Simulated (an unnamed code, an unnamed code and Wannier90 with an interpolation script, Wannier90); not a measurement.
**Sb (buckled honeycomb monolayer): what limits a Wannier interpolation of GW**

How do the Wannier model and the GW settings move the interpolated bands of Sb (buckled honeycomb monolayer)?

Main program and level: Wannier90 4.0.3; maximally localised Wannier functions from the overlaps of LDA states (plane waves, PAW).

## Step 1: The structure

The cell holds 2 atoms: 2 Sb. Cell: a = 4.019 Å, b = 4.019 Å, c = 26.400 Å, α = 90.0°, β = 90.0°, γ = 120.0°. Vacuum lies along c.

The structure was relaxed with LDA. The structure was generated from a model, not taken from a measurement. The runs that relaxed it are not among those shown. Spin-orbit coupling is left out unless a step names it.

## Step 2: Wannier model on 12×12×1, by Wannier90

Contents of w.win:

```
num_iter = 1200
conv_tol = 1.0e-8
conv_window = 5
dis_num_iter = 4000
dis_conv_tol = 1.0e-8
dis_mix_ratio = 0.7
write_hr = true
use_ws_distance = false
num_print_cycles = 50
! dft wannier90 interface
! projections by site (counted from 0) and shell: 0 5P, 1 5P
! states of the run's bands (counted from 1): 1-22
num_bands = 22
num_wann  = 6
dis_win_min = -8.96
dis_win_max = 0.87
dis_froz_min = -8.96
dis_froz_max = -2.13
guiding_centres = true
shell_list = 2 1

begin unit_cell_cart
Ang
        4.019157514087464    2.886771076739441e-11                      0.0
      -2.0095787570687316       3.4806925089964227                      0.0
                      0.0                      0.0                     26.4
end unit_cell_cart

begin atoms_frac
Sb        0.3333333333333333       0.6666666666666666             0.4693529811
Sb        0.6666666666666666       0.3333333333333333             0.5306470189
end atoms_frac

mp_grid = 12 12 1

[... the mesh's points ...]
```

Started as:

```sh
OMP_NUM_THREADS=1 mpirun -n 8 wannier90.x w > wannier90.x.log
```

Output:

```text
TEM
                                    ------

                              Lattice Vectors (Ang)
                    a_1     4.019158   0.000000   0.000000
                    a_2    -2.009579   3.480693   0.000000
                    a_3     0.000000   0.000000  26.400000

                   Unit Cell Volume:     369.32152  (Ang^3)

                        Reciprocal-Space Vectors (Ang^-1)
                    b_1     1.563309   0.902577  -0.000000
                    b_2    -0.000000   1.805154   0.000000
                    b_3     0.000000  -0.000000   0.237999

 *----------------------------------------------------------------------------*
 |   Site       Fractional Coordinate          Cartesian Coordinate (Ang)     |
 +----------------------------------------------------------------------------+
 | sb   1   0.33333   0.66667   0.46935   |   -0.00000   2.32046  12.39092    |
 | sb   2   0.66667   0.33333   0.53065   |    2.00958   1.16023  14.00908    |
 *----------------------------------------------------------------------------*
                                ------------
                                K-POINT GRID
                                ------------

             Grid size = 12 x 12 x  1      Total points =  144

 *---------------------------------- MAIN ------------------------------------*
 |  Number of Wannier Functions               :                 6             |
 |  Number of Objective Wannier Functions     :                 6             |
 |  Number of input Bloch states              :                22             |
 |  Output verbosity (1=low, 5=high)          :                 1             |
 |  Timing Level (1=low, 5=high)              :                 1             |
 |  Optimisation (0=memory, 3=speed)          :                 3             |
 |  Length Unit                               :               Ang             |
 |  Post-processing setup (write *.nnkp)      :                 F             |
 |  Using Gamma-only branch of algorithms     :                 F             |
 *----------------------------------------------------------------------------*
 *------------------------------- WANNIERISE ---------------------------------*
 |  Total number of iterations                :              1200             |
 |  Number of CG steps before reset           :                 5             |
 |  Trial step length for line search         :             2.000             |
 |  Convergence tolerence                     :         0.100E-07             |
 |  Convergence window                        :                 5             |
 |  Iterations between writing output         :                50             |
 |  Iterations between backing up to disk     :               100             |
 |  Write r^2_nm to file                      :                 F             |
[...]
Delta: O_D= -0.2542926E-02 O_OD= -0.7469160E-01 O_TOT= -0.7723453E-01 <-- DLTA
 ------------------------------------------------------------------------------
 Cycle:     50
[...]
Sum of centres and spreads (  6.028736, 10.442078, -0.000000 )    23.44593686

     50    -0.535E-04     0.0108136547       23.4459368647      
[... cut ...]
eads (  6.028736, 10.442078, -0.000000 )    23.42235879

    500    -0.271E-04     0.0068745361       23.4223587856       0.62  <-- CONV
        O_D=      0.1134071 O_OD=      0.8101213 O_TOT=     23.4223588 <-- SPRD
 Delta: O_D=  0.4426326E-04 O_OD= -0.7136336E-04 O_TOT= -0.2710010E-04 <-- DLTA
[...]
Cycle:    550
[...]
Delta: O_D=  0.6977449E-04 O_OD= -0.1144656E-03 O_TOT= -0.4469107E-04 <-- DLTA
[...]
Cycle:   1150
[...]
1150    -0.322E-05     0.0021175226       23.4090372193       1.40  <-- CONV
        O_D=      0.1455664 O_OD=      0.7646404 O_TOT=     23.4090372 <-- SPRD
 Delta: O_D=  0.2260772E-04 O_OD= -0.2582991E-04 O_TOT= -0.3222197E-05 <-- DLTA
[...]
Cycle:   1200
[...]
Sum of centres and spreads (  6.028736, 10.442078, -0.000000 )    23.40889254

   1200    -0.483E-05     0.0028527666       23.4088925449       1.46  <-- CONV
        O_D=      0.1465463 O_OD=      0.7635159 O_TOT=     23.4088925 <-- SPRD
 Delta: O_D=  0.5759577E-04 O_OD= -0.6242267E-04 O_TOT= -0.4826902E-05 <-- DLTA
 ------------------------------------------------------------------------------
 Final State
[...]
WF centre and spread    2  (  0.000000,  2.371222, 12.385479 )     3.84024767
  WF centre and spread    3  ( -0.000000,  2.160709, 12.348353 )     3.88034924
[...]
WF centre and spread    5  (  2.009579,  1.109470,-12.385479 )     3.84024767
  WF centre and spread    6  (  2.009579,  1.319984,-12.348353 )     3.88034924
  Sum of centres and spreads (  6.028736, 10.442078, -0.000000 )    23.40889254

         Spreads (Ang^2)       Omega I      =    22.498830385
        ================       Omega D      =     0.146546276
                               Omega OD     =     0.763515884
    Final Spread (Ang^2)       Omega Total  =    23.408892545
 ------------------------------------------------------------------------------

 Writing checkpoint file w.chk... done

 *---------------------------------------------------------------------------*
 |                               PLOTTING                                    |
 *---------------------------------------------------------------------------*

 *===========================================================================*
 |                             TIMING INFORMATION                            |
 *===========================================================================*
 |    Tag                                                Ncalls      Time (s)|
 |---------------------------------------------------------------------------|
 |kmesh: get                                        :         1         0.034|
 |overlap: read                                     :         1         0.314|
 |dis: main                                         :         1         0.032|
 |wann: main                                        :         1         1.427|
 |plot: main                                        :         1         0.009|
 *---------------------------------------------------------------------------*
 All done: wannier90 exiting
```

The job ended after 2.5 s (8 MPI ranks of Arm Neoverse V2, shared host).

The loop ended before it converged.

## Step 3: Wannier model on 12×12×1, by Wannier90

Localised functions give a small Hamiltonian that interpolates between mesh points at no cost.

Edit w.win of step 2 so:

```diff
@@ -10,9 +10,9 @@
 ! dft wannier90 interface
-! projections by site (counted from 0) and shell: 0 5P, 1 5P
+! projections by site (counted from 0) and shell: 0 5S, 1 5S, 0 5P, 1 5P
 ! states of the run's bands (counted from 1): 1-22
 num_bands = 22
-num_wann  = 6
-dis_win_min = -8.96
+num_wann  = 8
+dis_win_min = -16.9
 dis_win_max = 0.87
-dis_froz_min = -8.96
+dis_froz_min = -16.9
 dis_froz_max = -2.13
```

Output:

```text
[banner, memory and clock lines left out]
TEM
                                    ------

                              Lattice Vectors (Ang)
                    a_1     4.019158   0.000000   0.000000
                    a_2    -2.009579   3.480693   0.000000
                    a_3     0.000000   0.000000  26.400000

                   Unit Cell Volume:     369.32152  (Ang^3)

                        Reciprocal-Space Vectors (Ang^-1)
                    b_1     1.563309   0.902577  -0.000000
                    b_2    -0.000000   1.805154   0.000000
                    b_3     0.000000  -0.000000   0.237999

 *----------------------------------------------------------------------------*
 |   Site       Fractional Coordinate          Cartesian Coordinate (Ang)     |
 +----------------------------------------------------------------------------+
 | sb   1   0.33333   0.66667   0.46935   |   -0.00000   2.32046  12.39092    |
 | sb   2   0.66667   0.33333   0.53065   |    2.00958   1.16023  14.00908    |
 *----------------------------------------------------------------------------*
                                ------------
                                K-POINT GRID
                                ------------

             Grid size = 12 x 12 x  1      Total points =  144

 *---------------------------------- MAIN ------------------------------------*
 |  Number of Wannier Functions               :                 8             |
 |  Number of Objective Wannier Functions     :                 8             |
 |  Number of input Bloch states              :                22             |
 |  Output verbosity (1=low, 5=high)          :                 1             |
 |  Timing Level (1=low, 5=high)              :                 1             |
[...]
O_D=      0.0657164 O_OD=      3.5156282 O_TOT=     21.9156516 <-- SPRD
 Delta: O_D= -0.4583580E-07 O_OD=  0.3343530E-07 O_TOT= -0.1240049E-07 <-- DLTA

             <<<     Delta < 1.000E-08  over  5 iterations     >>>
             <<< Wannierisation convergence criteria satisfied >>>

 Final State
[...]
WF centre and spread    4  ( -0.000058,  2.402003, 12.339317 )     3.49226484
  WF centre and spread    5  (  0.000009,  1.622458, 12.083042 )     2.34310428
[...]
WF centre and spread    7  (  2.009701,  1.078690,-12.339317 )     3.49226482
  WF centre and spread    8  (  2.009560,  1.858234,-12.083042 )     2.34310428
  Sum of centres and spreads (  8.038316, 13.922770, -0.000000 )    21.91565125

         Spreads (Ang^2)       Omega I      =    18.334307028
        ================       Omega D      =     0.065716176
                               Omega OD     =     3.515628047
    Final Spread (Ang^2)       Omega Total  =    21.915651251

 Writing checkpoint file w.chk... done

 *---------------------------------------------------------------------------*
 |                               PLOTTING                                    |
 *---------------------------------------------------------------------------*

 *===========================================================================*
 |                             TIMING INFORMATION                            |
 *===========================================================================*
 |    Tag                                                Ncalls      Time (s)|
 |---------------------------------------------------------------------------|
 |kmesh: get                                        :         1         0.034|
 |overlap: read                                     :         1         0.320|
 |dis: main                                         :         1         0.060|
 |wann: main                                        :         1         0.868|
 |plot: main                                        :         1         0.015|
 *---------------------------------------------------------------------------*
 All done: wannier90 exiting
```

The job ended after 2 s (8 MPI ranks).

This step gave:

```
gauge-invariant spread     : 18.33 Å²
diagonal spread            : 0.06572 Å²
off-diagonal spread        : 3.516 Å²
total spread               : 21.92 Å²
disentanglement steps      : 58
r.m.s. interpolation error : 9.78e-4 eV
r.m.s. error near the gap  : 0.001341 eV
```

Near the gap the model misses directly solved bands by 1.3 meV r.m.s. and by 9 meV at most in the window tested. This tests the starting bands, not the corrections carried with them.

Frozen up to 2.82 eV; above it the model need not follow the bands. The electronic bands at the labelled points (eV, zero at the valence-band top):

| point | band 12 | band 13 | band 14 | band 15 | band 16 | band 17 | band 18 |
| --- | --- | --- | --- | --- | --- | --- | --- |
| Γ | -6.54 | -0.82 | 0.00 | 0.00 | 1.66 | 2.86 | 2.86 |
| halfway | -6.65 | -2.89 | -1.04 | -0.68 | 1.24 | 3.57 | 3.60 |
| M | -8.04 | -3.21 | -1.69 | -1.67 | 1.55 | 2.32 | 3.62 |
| halfway | -8.16 | -3.40 | -2.31 | -1.65 | 1.90 | 2.96 | 3.23 |
| K | -8.75 | -3.86 | -1.98 | -1.98 | 1.29 | 3.58 | 3.58 |
| halfway | -6.77 | -2.91 | -2.03 | -0.65 | 2.11 | 2.75 | 3.87 |
| Γ | -6.54 | -0.82 | 0.00 | 0.00 | 1.66 | 2.86 | 2.86 |

The same for Kohn-Sham, solved directly:

| point | band 12 | band 13 | band 14 | band 15 | band 16 | band 17 | band 18 |
| --- | --- | --- | --- | --- | --- | --- | --- |
| Γ | -6.54 | -0.82 | 0.00 | 0.00 | 1.66 | 2.86 | 2.86 |
| M | -8.04 | -3.21 | -1.69 | -1.67 | 1.55 | 2.32 | 3.62 |
| K | -8.75 | -3.86 | -1.98 | -1.98 | 1.29 | 3.58 | 3.58 |
| Γ | -6.54 | -0.82 | 0.00 | 0.00 | 1.66 | 2.86 | 2.86 |

The first set of electronic bands as a text plot (rows in eV, shown from -8.0 to 2.9 only):

```
    2.6 |+++            ++        +          ++++++++++++++++++++
    2.2 |   ++            +++++++++            ++++++++++++  +++
    1.7 |+++  ++++          ++++   +++       ++                 +
    1.3 |         ++++++++++          +++++++
    0.8 |
    0.4 |
   -0.1 |*****                                               ****
   -0.5 | **  ******                                ************
   -1.0 |*****  ********                       *****     **  ****
   -1.4 |           ********   *****         **       ***  **
   -1.9 |     **            ******  *********       **   **
   -2.3 |       **                ******   **         ***
   -2.8 |         **                         *********
   -3.2 |           ****************           ***
   -3.7 |                           ***********
   -4.2 |
   -4.6 |
   -5.1 |
   -5.5 |
   -6.0 |
   -6.4 |*********                                    ***********
   -6.9 |         ****                            ****
   -7.3 |             **                       ***
   -7.8 |               ****                 **
         Γ                   M           K                      Γ
```

(Continued in part 2 of 3.)

[Paths, hosts, dates, memory and timing lines, banners, echoed tables and standing remarks are left out of the program output.]

[Logs are printed without paths, hosts, clocks, repeated set-up lines and the standing remarks that a program may print on its own settings, such as how far it seeks lower states.]

[Runs of the session that timed out or met a known fault of the program may be left out.]

[Hosts, paths, dates, database ids (printed as entryN), source tags and the programs' standing remarks are cut or masked in the printed files.]
